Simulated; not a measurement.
The crystal is WS2 (2H monolayer).

The cell holds 3 atoms: 1 W and 2 S. Cell: a = 3.160 Å, b = 3.160 Å, c = 29.500 Å, α = 90.0°, β = 90.0°, γ = 120.0°. Vacuum lies along c.

```xyz
3
Lattice="3.1596 0.0000 0.0000 -1.5798 2.7363 0.0000 0.0000 0.0000 29.5000" Properties=species:S:1:pos:R:3
W     0.0000    1.8242   14.7500
S     1.5798    0.9121   16.3261
S     1.5798    0.9121   13.1739
```

The structure was relaxed with PBE-D3(BJ). At the settings of the band run the largest force is still 0.10 eV/Å. The runs that relaxed it are not among those shown. Spin-orbit coupling is left out unless a run names it. PAW set soft_1, made with PBE.

Gaps computed with an electronic-structure code without a self-energy: PBE 1.92 eV and PBE+SOC 1.66 eV.

Question: What gap should G0W0 on PBE give (9×9×1 mesh, 494 empty bands, screening to 90 eV, default PAW files)?

About 2.75 eV: on its mesh the run moves the gap from 1.92 eV by +0.83 eV. Spin-orbit coupling is not in that value; its −0.26 eV at the PBE level would bring it to about 2.49 eV. Bands and cutoff are finite, so the gap is not at the basis limit. The miss can reach some tenths of an eV and take either sign; the mesh is an error of its own. The mesh in the plane is coarse for a sheet; gap and any exciton binding can still move on denser ones. The many-body steps are scalar-relativistic: spin-orbit coupling is not in them.

Wall times of the underlying runs (WS2, 3 atoms, k-mesh 9×9×1, cutoff 420 eV), all on 1 × NVIDIA H100 80GB HBM3 (shared by up to 6 runs) with 3 threads of AMD EPYC 7R13 (Zen 3), shared host:

| run | level | empty bands | screening cutoff | frequencies | wall time |
| --- | --- | --- | --- | --- | --- |
| SCF and bands | PBE | – | – | – | 12 s |
| G0W0 | PBE | 494 | 90 eV | contour deformation | 61 s |
| SCF and bands | PBE, spin-orbit | – | – | – | 17 s |

[Paths, hosts, dates, memory and timing lines, banners, echoed tables and standing remarks are left out of the program output.]

[Logs are printed without paths, hosts, clocks, repeated set-up lines and the standing remarks that a program may print on its own settings, such as how far it seeks lower states.]

[Runs of the session that timed out or met a known fault of the program may be left out.]

[Cells called generated may have been cut or substituted from an entry of the Crystallography Open Database or the Materials Project.]

[Hosts, paths, dates, database ids (printed as entryN), source tags and the programs' standing remarks are cut or masked in the printed files.]
